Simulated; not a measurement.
## 1T-SnSe2 bilayer, AB: dipole of the cell against applied field, fitted and tested on a withheld row

System: 1T-SnSe2 bilayer, AB, 4 Se and 2 Sn in the cell. Cell as run: a = 3.828, b = 3.828, c = 27.421 Å, angles 90.0, 90.0, 120.0°, 6 atoms. From the study “1T-SnSe2 bilayer (AB) in a perpendicular field”.

Method: plane-wave DFT, PBE-D3(BJ), built-in PAW; response to a field along the normal, atoms held. The program's warnings: xc potential rough in thin density. Semilocal functionals give gaps that are too small, and excitons are not included. Spin-orbit coupling is left out, which matters for the bands of elements this heavy.

The table, with one value held back:

```tsv
applied field (V/Å)	dipole of the cell (e·Å)
-0.4	-0.3008
-0.3	-0.2255
-0.2	-0.1502
-0.1	-0.0751
-0.05	-0.0376
0	0.0000
0.05	0.0376
0.1	0.0751
0.2	0.1502
0.3	0.2255
0.4	?
```

**Question.** Fit the rows given and predict the dipole of the cell at applied field = 0.4 V/Å.

**Law.** In a weak field the induced dipole is proportional to the field, so the points should lie on a straight line whose intercept is the permanent dipole. In symbols, p = c0 + c1 F, with dipole of the cell in e·Å.

**Fit.** Least squares on 10 rows: the means are -0.04 for F and -0.03008 for the value; the sums about the means are Sxx = 0.429 and Sxy = 0.322448. So c1 = Sxy/Sxx = 0.751627 and c0 = -0.03008 − c1 × (-0.04) = -1.4918e-5.

```tsv
applied field (V/Å)	computed	fit	computed − fit
-0.4	-0.3008	-0.30067	-0.00013
-0.3	-0.2255	-0.22550	0.00000
-0.2	-0.1502	-0.15034	0.00014
-0.1	-0.0751	-0.07518	0.00008
-0.05	-0.0376	-0.03760	0.00000
0	0.0000	-0.00001	0.00001
0.05	0.0376	0.03757	0.00003
0.1	0.0751	0.07515	-0.00005
0.2	0.1502	0.15031	-0.00011
0.3	0.2255	0.22547	0.00003
```

The slope, 0.752 e Å²/V, is the response of the cell; times 14.40 eV Å it is a polarisability volume α of 10.8 Å³. Over the cell's area of 12.69 Å², 4πα/A = 10.7 Å, which in a slab model is d (1 − 1/ε).

**Prediction.** At applied field = 0.4 V/Å the law predicts 0.30064 e·Å. The computed value is 0.3008 e·Å, 0.00016 above the prediction (0.1 % of it). The row lies beyond the fitted rows, so this is an extrapolation. The miss is 2.1 times the rms residual of the fit, 0.00008.

Wall times in the study that this comes from, which may hold more runs than are used here (PBE-D3(BJ), SnSe2, 6 atoms, k-mesh 12×12×1, cutoff 420 eV), all on 4 threads of Arm Neoverse V1, shared host:

| run | runs | wall time |
| --- | --- | --- |
| SCF, bands and DOS | 1 | 25 s |
| SCF and bands | 10 | 26 to 28 s each |

[Logs are printed without paths, hosts, clocks, repeated set-up lines and the standing remarks that a program may print on its own settings, such as how far it seeks lower states.]

[Hosts, paths, dates, database ids (printed as entryN), source tags and the programs' standing remarks are cut or masked in the printed files.]

[Maps of the electrostatic potential energy from the program leave out the sawtooth potential of an applied field or a dipole correction, so their vacuum need not be flat; planar profiles and work functions include it.]
